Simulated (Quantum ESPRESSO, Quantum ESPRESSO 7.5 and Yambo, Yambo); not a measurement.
# PbF2 (1T monolayer): G0W0 with Yambo, start to end

How does a plane-wave GW calculation on PbF2 (1T monolayer) run from the first input to the gap?

Main program and level: Quantum ESPRESSO 7.5 and Yambo 5.3.0; PBE and many-body steps on it, plane waves.

## 1. The starting structure

The cell holds 3 atoms: 1 Pb and 2 F. Cell: a = 3.702 Å, b = 3.702 Å, c = 14.000 Å, α = 90.0°, β = 90.0°, γ = 120.0°. Vacuum lies along c.

The structure was relaxed with PBE. The runs that relaxed it are not among those shown. Spin-orbit coupling is left out unless a step names it.

## 2. Ground state

This step: Quantum ESPRESSO 7.5; DFT, PBE, plane waves, norm-conserving pseudopotentials.

The ground-state density comes first.

Contents of pw.in:

```
&control
  calculation = 'scf'
  prefix = 'x'
  outdir = 'o'
  pseudo_dir = 'pseudo'
/
&system
  ibrav = 0
  nat = 3
  ntyp = 2
  ecutwfc = 76.0
  nbnd = 23
  force_symmorphic = .true.
/
&electrons
  conv_thr = 1e-10
  electron_maxstep = 80
  mixing_beta = 0.5
/
ATOMIC_SPECIES
  Pb 207.2 Pb.upf
  F 18.998 F.upf
CELL_PARAMETERS angstrom
  3.7022649033 0.0000000002 0.0000000000
  -1.8511324518 3.2062554577 0.0000000000
  0.0000000000 0.0000000000 14.0000000000
ATOMIC_POSITIONS crystal
  Pb 0.0000000000 0.0000000000 0.5000000000
  F 0.3333333333 0.6666666667 0.5862278825
  F 0.6666666667 0.3333333333 0.4137721175
K_POINTS automatic
  9 9 1 0 0 0
```

On the command line:

```console
> OMP_NUM_THREADS=1 mpirun -n 4 pw.x -nk 4 -in pw.in > pw.out
```

The log of the run:

```text
Program PWSCF v.7.5 starts

     This program is part of the open-source Quantum ESPRESSO suite
     for quantum simulation of materials; please cite
         "P. Giannozzi et al., J. Phys.:Condens. Matter 21 395502 (2009);
         "P. Giannozzi et al., J. Phys.:Condens. Matter 29 465901 (2017);
         "P. Giannozzi et al., J. Chem. Phys. 152 154105 (2020);
     in publications or presentations arising from this work. More details at
     Message from routine setup:
     using ibrav=0 with symmetry is DISCOURAGED, use correct ibrav instead

     G-vector sticks info

     bravais-lattice index     =            0
     lattice parameter (alat)  =       6.9963  a.u.
     unit-cell volume          =    1121.4767 (a.u.)^3
     number of atoms/cell      =            3
     number of atomic types    =            2
     number of electrons       =        36.00
     number of Kohn-Sham states=           23
     kinetic-energy cutoff     =      76.0000  Ry
     charge density cutoff     =     304.0000  Ry
     scf convergence threshold =      1.0E-10
     mixing beta               =       0.5000
     number of iterations used =            8  plain     mixing
     Exchange-correlation= PBE
                           (   1   4   3   4   0   0   0)

     celldm(1)=   6.996267  celldm(2)=   0.000000  celldm(3)=   0.000000
     celldm(4)=   0.000000  celldm(5)=   0.000000  celldm(6)=   0.000000

     crystal axes: (cart. coord. in units of alat)
               a(1) = (   1.000000   0.000000   0.000000 )
               a(2) = (  -0.500000   0.866025   0.000000 )
               a(3) = (   0.000000   0.000000   3.781469 )

     reciprocal axes: (cart. coord. in units 2 pi/alat)
               b(1) = (  1.000000  0.577350 -0.000000 )
               b(2) = ( -0.000000  1.154701  0.000000 )
               b(3) = (  0.000000 -0.000000  0.264447 )
     Pseudo is Norm-conserving + core correction, Zval = 22.0
     Generated using ONCVPSP code by D. R. Hamann
     Using radial grid of 1692 points,  7 beta functions with:
     Pseudo is Norm-conserving + core correction, Zval =  7.0
     Generated using ONCVPSP code by D. R. Hamann
     Using radial grid of  832 points,  5 beta functions with:
     Pb               22.00   207.20000     Pb( 1.00)
     F                 7.00    18.99800     F ( 1.00)

     12 Sym. Ops., with inversion, found

   Cartesian axes

     site n.     atom                  positions (alat units)
         1        Pb     tau(   1) = (   0.0000000   0.0000000   1.8907345  )
         2        F      tau(   2) = (  -0.0000000   0.5773503   2.2168026  )
         3        F      tau(   3) = (   0.5000000   0.2886751   1.5646664  )

     number of k points=    12
                       cart. coord. in units 2pi/alat
        k(    1) = (   0.0000000   0.0000000   0.0000000), wk =   0.0246914
        k(    2) = (  -0.0000000   0.1283001   0.0000000), wk =   0.1481481
        k(    3) = (  -0.0000000   0.2566001   0.0000000), wk =   0.1481481
        k(    4) = (  -0.0000000   0.3849002   0.0000000), wk =   0.1481481
        k(    5) = (  -0.0000000   0.5132002   0.0000000), wk =   0.1481481
        k(    6) = (   0.1111111   0.1924501   0.0000000), wk =   0.1481481
        k(    7) = (   0.1111111   0.3207501   0.0000000), wk =   0.2962963
        k(    8) = (   0.1111111   0.4490502   0.0000000), wk =   0.2962963
        k(    9) = (   0.1111111   0.5773503   0.0000000), wk =   0.1481481
        k(   10) = (   0.2222222   0.3849002   0.0000000), wk =   0.1481481
        k(   11) = (   0.2222222   0.5132002   0.0000000), wk =   0.2962963
        k(   12) = (   0.3333333   0.5773503   0.0000000), wk =   0.0493827

     Dense  grid:   100533 G-vectors     FFT dimensions: (  40,  40, 150)

     Initial potential from superposition of free atoms

     starting charge      35.9978, renormalised to      36.0000
     Starting wfcs are   21 randomized atomic wfcs +    2 random wfcs

     per-process dynamical memory:    71.7 Mb

     Self-consistent Calculation

     iteration #  1     ecut=    76.00 Ry     beta= 0.50

     total energy              =    -518.16412475 Ry
     estimated scf accuracy    <       0.50010223 Ry

     iteration #  2     ecut=    76.00 Ry     beta= 0.50

     total energy              =    -518.30565365 Ry
     estimated scf accuracy    <       0.14744072 Ry

     iteration #  3     ecut=    76.00 Ry     beta= 0.50

     total energy              =    -518.33298714 Ry
     estimated scf accuracy    <       0.00562733 Ry

     iteration #  4     ecut=    76.00 Ry     beta= 0.50

     total energy              =    -518.33353467 Ry
     estimated scf accuracy    <       0.00056835 Ry

     iteration #  5     ecut=    76.00 Ry     beta= 0.50

     total energy              =    -518.33358648 Ry
     estimated scf accuracy    <       0.00002452 Ry

     iteration #  6     ecut=    76.00 Ry     beta= 0.50

     total energy              =    -518.33359110 Ry
     estimated scf accuracy    <       0.00001424 Ry

     iteration #  7     ecut=    76.00 Ry     beta= 0.50

     total energy              =    -518.33358972 Ry
     estimated scf accuracy    <       0.00000375 Ry

     iteration #  8     ecut=    76.00 Ry     beta= 0.50

     total energy              =    -518.33359034 Ry
     estimated scf accuracy    <       0.00000003 Ry

     iteration #  9     ecut=    76.00 Ry     beta= 0.50

     total energy              =    -518.33359035 Ry
     estimated scf accuracy    <       0.00000002 Ry

     iteration # 10     ecut=    76.00 Ry     beta= 0.50

     total energy              =    -518.33359035 Ry
     estimated scf accuracy    <          2.2E-10 Ry

     iteration # 11     ecut=    76.00 Ry     beta= 0.50

     End of self-consistent calculation

          k = 0.0000 0.0000 0.0000 ( 12565 PWs)   bands (ev):

  -140.7567 -82.4718 -82.4495 -82.4495 -24.2487 -23.9690 -17.9705 -17.9705
   -17.9496 -17.8526 -17.8526  -9.4625  -5.6205  -5.6205  -5.3341  -5.3341
    -5.2477  -4.2707   0.5303   3.9539   4.7549   5.3431   5.3431

          k =-0.0000 0.1283 0.0000 ( 12545 PWs)   bands (ev):

  -140.7567 -82.4718 -82.4496 -82.4495 -24.2282 -23.9809 -17.9555 -17.9509
   -17.9370 -17.8559 -17.8453  -9.4872  -5.7643  -5.7024  -5.4309  -5.3141
    -5.2293  -4.0993   0.8128   3.9607   4.6196   4.9270   5.3117

          k =-0.0000 0.2566 0.0000 ( 12549 PWs)   bands (ev):

  -140.7567 -82.4718 -82.4499 -82.4496 -24.1765 -24.0098 -17.9497 -17.9038
   -17.8983 -17.8610 -17.8012  -9.5362  -6.1364  -5.8872  -5.5677  -5.2846
    -5.1971  -3.7358   1.4910   3.0110   4.7472   5.2257   5.4293

          k =-0.0000 0.3849 0.0000 ( 12531 PWs)   bands (ev):

     [... further k-points ...]

     highest occupied, lowest unoccupied level (ev):    -2.9702    0.5303

!    total energy              =    -518.33359035 Ry
     estimated scf accuracy    <          2.1E-11 Ry

     The total energy is the sum of the following terms:
     one-electron contribution =   -1304.39170085 Ry
     hartree contribution      =     646.35161878 Ry
     xc contribution           =     -90.15877559 Ry
     ewald contribution        =     229.86526731 Ry

     convergence has been achieved in  11 iterations

     XML data file, charge density, pseudopotentials, collected wavefunctions

=------------------------------------------------------------------------------=
   JOB DONE.
=------------------------------------------------------------------------------=
```

Wall time 13 s (4 MPI ranks of Arm Neoverse V2, shared host); peak memory 0.53 GiB; 51 s of CPU time.

This step gave:

```
total energy               : -7052.2878 eV
gap                        : 3.500 eV
k of the valence top       : 0.3333, 0.3333, 0
k of the conduction bottom : 0, 0, 0
least direct gap           : 4.480 eV
```

The gap is indirect, with the least direct gap 0.98 eV higher.

## 3. Bands along the symmetry lines

The cheap functional maps the bands first; the places of the edges decide which points the dearer methods must see.

Contents of pw.in:

```
&control
  calculation = 'bands'
  prefix = 'x'
  outdir = 'o'
  pseudo_dir = 'pseudo'
/
&system
  ibrav = 0
  nat = 3
  ntyp = 2
  ecutwfc = 76.0
  nbnd = 24
  force_symmorphic = .true.
/
&electrons
  conv_thr = 1e-9
  electron_maxstep = 80
  diago_full_acc = .true.
  diago_thr_init = 5e-6
/
ATOMIC_SPECIES
  Pb 207.2 Pb.upf
  F 18.998 F.upf
CELL_PARAMETERS angstrom
  3.7022649033 0.0000000002 0.0000000000
  -1.8511324518 3.2062554577 0.0000000000
  0.0000000000 0.0000000000 14.0000000000
ATOMIC_POSITIONS crystal
  Pb 0.0000000000 0.0000000000 0.5000000000
  F 0.3333333333 0.6666666667 0.5862278825
  F 0.6666666667 0.3333333333 0.4137721175
K_POINTS crystal
  25
  0.00000000 0.00000000 0.00000000 1
  0.06250000 0.00000000 0.00000000 1
  0.12500000 0.00000000 0.00000000 1
  0.18750000 0.00000000 0.00000000 1
  0.25000000 0.00000000 0.00000000 1
  0.31250000 0.00000000 0.00000000 1
  0.37500000 0.00000000 0.00000000 1
  0.43750000 0.00000000 0.00000000 1
  0.50000000 0.00000000 0.00000000 1
  0.47916667 0.04166667 0.00000000 1
  0.45833333 0.08333333 0.00000000 1
  0.43750000 0.12500000 0.00000000 1
  0.41666666 0.16666666 0.00000000 1
  0.39583333 0.20833333 0.00000000 1
  0.37500000 0.25000000 0.00000000 1
  0.35416666 0.29166666 0.00000000 1
  0.33333333 0.33333333 0.00000000 1
  0.29166666 0.29166666 0.00000000 1
  0.25000000 0.25000000 0.00000000 1
  0.20833333 0.20833333 0.00000000 1
  0.16666666 0.16666666 0.00000000 1
  0.12500000 0.12500000 0.00000000 1
  0.08333333 0.08333333 0.00000000 1
  0.04166667 0.04166667 0.00000000 1
  0.00000000 0.00000000 0.00000000 1
```

The log of the run:

```text
[banner, memory and clock lines left out]
Program PWSCF v.7.5 starts

     Atomic positions and unit cell read from directory:
     o/x.save/

     Message from routine setup:
     using ibrav=0 with symmetry is DISCOURAGED, use correct ibrav instead

     G-vector sticks info

     bravais-lattice index     =            0
     lattice parameter (alat)  =       6.9963  a.u.
     unit-cell volume          =    1121.4767 (a.u.)^3
     number of atoms/cell      =            3
     number of atomic types    =            2
     number of electrons       =        36.00
     number of Kohn-Sham states=           24
     kinetic-energy cutoff     =      76.0000  Ry
     charge density cutoff     =     304.0000  Ry
     Exchange-correlation= PBE
                           (   1   4   3   4   0   0   0)

     celldm(1)=   6.996267  celldm(2)=   0.000000  celldm(3)=   0.000000
     celldm(4)=   0.000000  celldm(5)=   0.000000  celldm(6)=   0.000000

     crystal axes: (cart. coord. in units of alat)
               a(1) = (   1.000000   0.000000   0.000000 )
               a(2) = (  -0.500000   0.866025   0.000000 )
               a(3) = (   0.000000   0.000000   3.781469 )

     reciprocal axes: (cart. coord. in units 2 pi/alat)
               b(1) = (  1.000000  0.577350 -0.000000 )
               b(2) = ( -0.000000  1.154701  0.000000 )
               b(3) = (  0.000000 -0.000000  0.264447 )
     Pseudo is Norm-conserving + core correction, Zval = 22.0
     Generated using ONCVPSP code by D. R. Hamann
     Using radial grid of 1692 points,  7 beta functions with:
     Pseudo is Norm-conserving + core correction, Zval =  7.0
     Generated using ONCVPSP code by D. R. Hamann
     Using radial grid of  832 points,  5 beta functions with:
     Pb               22.00   207.20000     Pb( 1.00)
     F                 7.00    18.99800     F ( 1.00)

     12 Sym. Ops., with inversion, found

   Cartesian axes

     site n.     atom                  positions (alat units)
         1        Pb     tau(   1) = (   0.0000000   0.0000000   1.8907345  )
         2        F      tau(   2) = (  -0.0000000   0.5773503   2.2168026  )
         3        F      tau(   3) = (   0.5000000   0.2886751   1.5646664  )

     number of k points=    25
                       cart. coord. in units 2pi/alat
        k(    1) = (   0.0000000   0.0000000   0.0000000), wk =   0.0800000
        k(    2) = (   0.0625000   0.0360844   0.0000000), wk =   0.0800000
        k(    3) = (   0.1250000   0.0721688   0.0000000), wk =   0.0800000
[...]
[... 13 further rows ...]
        k(   24) = (   0.0416667   0.0721688   0.0000000), wk =   0.0800000
        k(   25) = (   0.0000000   0.0000000   0.0000000), wk =   0.0800000

     Dense  grid:   100533 G-vectors     FFT dimensions: (  40,  40, 150)

     The potential is recalculated from file :
     o/x.save/charge-density

     Starting wfcs are   21 randomized atomic wfcs +    3 random wfcs

     Band Structure Calculation

     End of band structure calculation

          k = 0.0000 0.0000 0.0000 ( 12565 PWs)   bands (ev):

  -140.7567 -82.4718 -82.4495 -82.4495 -24.2488 -23.9690 -17.9705 -17.9705
   -17.9496 -17.8526 -17.8526  -9.4625  -5.6205  -5.6205  -5.3341  -5.3341
    -5.2477  -4.2707   0.5303   3.9539   4.7549   5.3431   5.3431   5.5375

          k = 0.0625 0.0361 0.0000 ( 12555 PWs)   bands (ev):

[...]
k = 0.1250 0.0722 0.0000 ( 12555 PWs)   bands (ev):

[...]
k = 0.0417 0.0722 0.0000 ( 12565 PWs)   bands (ev):

[...]
k = 0.0000 0.0000 0.0000 ( 12565 PWs)   bands (ev):

[...]
-17.9496 -17.8526 -17.8526  -9.4625  -5.6205  -5.6205  -5.3341  -5.3341
    -5.2477  -4.2707   0.5303   3.9539   4.7549   5.3431   5.3431   5.5375

     XML data file, pseudopotentials, collected wavefunctions
```

Elapsed: 6.8 s, on 4 MPI ranks; peak memory 0.42 GiB; 27 s of CPU time.

This step gave:

```
gap                        : 3.500 eV
k of the valence top       : 0.3333, 0.3333, 0
k of the conduction bottom : 0, 0, 0
least direct gap           : 4.398 eV
```

The gap is 3.500 eV, as in the run before at this level.

The electronic bands at the labelled points (eV, zero at the top of the highest filled band):

```tsv
point	band 15	band 16	band 17	band 18	band 19	band 20	band 21	band 22
Γ	-2.36	-2.36	-2.28	-1.30	3.50	6.92	7.73	8.31
halfway	-2.62	-2.31	-2.22	-0.67	4.63	5.74	7.88	8.17
M	-2.72	-2.28	-2.16	-0.23	4.17	6.31	8.01	9.55
halfway	-2.90	-2.28	-2.16	-0.11	4.60	6.37	6.91	9.98
K	-3.14	-2.21	-2.21	0.00	5.55	5.55	6.46	10.83
halfway	-2.64	-2.35	-2.19	-0.53	5.01	5.47	7.67	8.15
Γ	-2.36	-2.36	-2.28	-1.30	3.50	6.92	7.73	8.31
```

## 4. Empty states on the mesh, 6×6×1 mesh, 65 bands

The sums over transitions need many empty states on a uniform mesh; this step solves for them.

Contents of pw.in:

```
&control
  calculation = 'nscf'
  prefix = 'x'
  outdir = 'o'
  pseudo_dir = 'pseudo'
/
&system
  ibrav = 0
  nat = 3
  ntyp = 2
  ecutwfc = 76.0
  nbnd = 65
  force_symmorphic = .true.
/
&electrons
  conv_thr = 1e-9
  electron_maxstep = 80
  diago_full_acc = .true.
  diago_thr_init = 5e-6
/
ATOMIC_SPECIES
  Pb 207.2 Pb.upf
  F 18.998 F.upf
CELL_PARAMETERS angstrom
  3.7022649033 0.0000000002 0.0000000000
  -1.8511324518 3.2062554577 0.0000000000
  0.0000000000 0.0000000000 14.0000000000
ATOMIC_POSITIONS crystal
  Pb 0.0000000000 0.0000000000 0.5000000000
  F 0.3333333333 0.6666666667 0.5862278825
  F 0.6666666667 0.3333333333 0.4137721175
K_POINTS automatic
  6 6 1 0 0 0
```

The log of the run:

```text
[banner, memory and clock lines left out]
Program PWSCF v.7.5 starts

     Atomic positions and unit cell read from directory:
     o/x.save/

     Message from routine setup:
     using ibrav=0 with symmetry is DISCOURAGED, use correct ibrav instead

     G-vector sticks info

     bravais-lattice index     =            0
     lattice parameter (alat)  =       6.9963  a.u.
     unit-cell volume          =    1121.4767 (a.u.)^3
     number of atoms/cell      =            3
     number of atomic types    =            2
     number of electrons       =        36.00
     number of Kohn-Sham states=           65
     kinetic-energy cutoff     =      76.0000  Ry
     charge density cutoff     =     304.0000  Ry
     Exchange-correlation= PBE
                           (   1   4   3   4   0   0   0)

     celldm(1)=   6.996267  celldm(2)=   0.000000  celldm(3)=   0.000000
     celldm(4)=   0.000000  celldm(5)=   0.000000  celldm(6)=   0.000000

     crystal axes: (cart. coord. in units of alat)
               a(1) = (   1.000000   0.000000   0.000000 )
               a(2) = (  -0.500000   0.866025   0.000000 )
               a(3) = (   0.000000   0.000000   3.781469 )

     reciprocal axes: (cart. coord. in units 2 pi/alat)
               b(1) = (  1.000000  0.577350 -0.000000 )
               b(2) = ( -0.000000  1.154701  0.000000 )
               b(3) = (  0.000000 -0.000000  0.264447 )
     Pseudo is Norm-conserving + core correction, Zval = 22.0
     Generated using ONCVPSP code by D. R. Hamann
     Using radial grid of 1692 points,  7 beta functions with:
     Pseudo is Norm-conserving + core correction, Zval =  7.0
     Generated using ONCVPSP code by D. R. Hamann
     Using radial grid of  832 points,  5 beta functions with:
     Pb               22.00   207.20000     Pb( 1.00)
     F                 7.00    18.99800     F ( 1.00)

     12 Sym. Ops., with inversion, found

   Cartesian axes

     site n.     atom                  positions (alat units)
         1        Pb     tau(   1) = (   0.0000000   0.0000000   1.8907345  )
         2        F      tau(   2) = (  -0.0000000   0.5773503   2.2168026  )
         3        F      tau(   3) = (   0.5000000   0.2886751   1.5646664  )

     number of k points=     7
                       cart. coord. in units 2pi/alat
        k(    1) = (   0.0000000   0.0000000   0.0000000), wk =   0.0555556
        k(    2) = (  -0.0000000   0.1924501   0.0000000), wk =   0.3333333
        k(    3) = (  -0.0000000   0.3849002   0.0000000), wk =   0.3333333
        k(    4) = (   0.0000000  -0.5773503   0.0000000), wk =   0.1666667
        k(    5) = (   0.1666667   0.2886751   0.0000000), wk =   0.3333333
        k(    6) = (   0.1666667   0.4811252   0.0000000), wk =   0.6666667
        k(    7) = (   0.3333333   0.5773503   0.0000000), wk =   0.1111111

     Dense  grid:   100533 G-vectors     FFT dimensions: (  40,  40, 150)

     The potential is recalculated from file :
     o/x.save/charge-density

     Starting wfcs are   21 randomized atomic wfcs +   44 random wfcs

     Band Structure Calculation

     End of band structure calculation

          k = 0.0000 0.0000 0.0000 ( 12565 PWs)   bands (ev):

  -140.7567 -82.4718 -82.4495 -82.4495 -24.2488 -23.9690 -17.9705 -17.9705
   -17.9496 -17.8526 -17.8526  -9.4625  -5.6205  -5.6205  -5.3341  -5.3341
    -5.2477  -4.2707   0.5303   3.9539   4.7549   5.3431   5.3431   5.5375
[...]
23.3847

          k =-0.0000 0.1925 0.0000 ( 12559 PWs)   bands (ev):

[...]
24.3614

          k =-0.0000 0.3849 0.0000 ( 12531 PWs)   bands (ev):

[...]
19.8748  20.0850  20.1645  20.6632  21.0730  21.7727  22.2601  23.0527
    23.1923  23.6684  24.2047  24.3850  24.9328  25.0262  25.2900  25.4141
    25.5194

          k = 0.0000-0.5774 0.0000 ( 12578 PWs)   bands (ev):

     [... further k-points ...]

     highest occupied, lowest unoccupied level (ev):    -2.9702    0.5303

     XML data file, pseudopotentials, collected wavefunctions
```

Run time: 11 s. Hardware: 4 MPI ranks; peak memory 0.6 GiB; 43 s of CPU time.

This step gave:

* gap: 3.500 eV
* k of the valence top: 0.3333, 0.3333, 0
* k of the conduction bottom: 0, 0, 0
* least direct gap: 4.398 eV
* k points computed: 7
* lowest point of the top converged band, above the valence top: 26.35 eV

On this mesh the gap is 3.500 eV.

(Continued in part 2 of 2.)

[Paths, hosts, dates, memory and timing lines, banners, echoed tables and standing remarks are left out of the program output.]

[Logs are printed without paths, hosts, clocks, repeated set-up lines and the standing remarks that a program may print on its own settings, such as how far it seeks lower states.]

[Runs of the session that timed out or met a known fault of the program may be left out.]

[Hosts, paths, dates, database ids (printed as entryN), source tags and the programs' standing remarks are cut or masked in the printed files.]
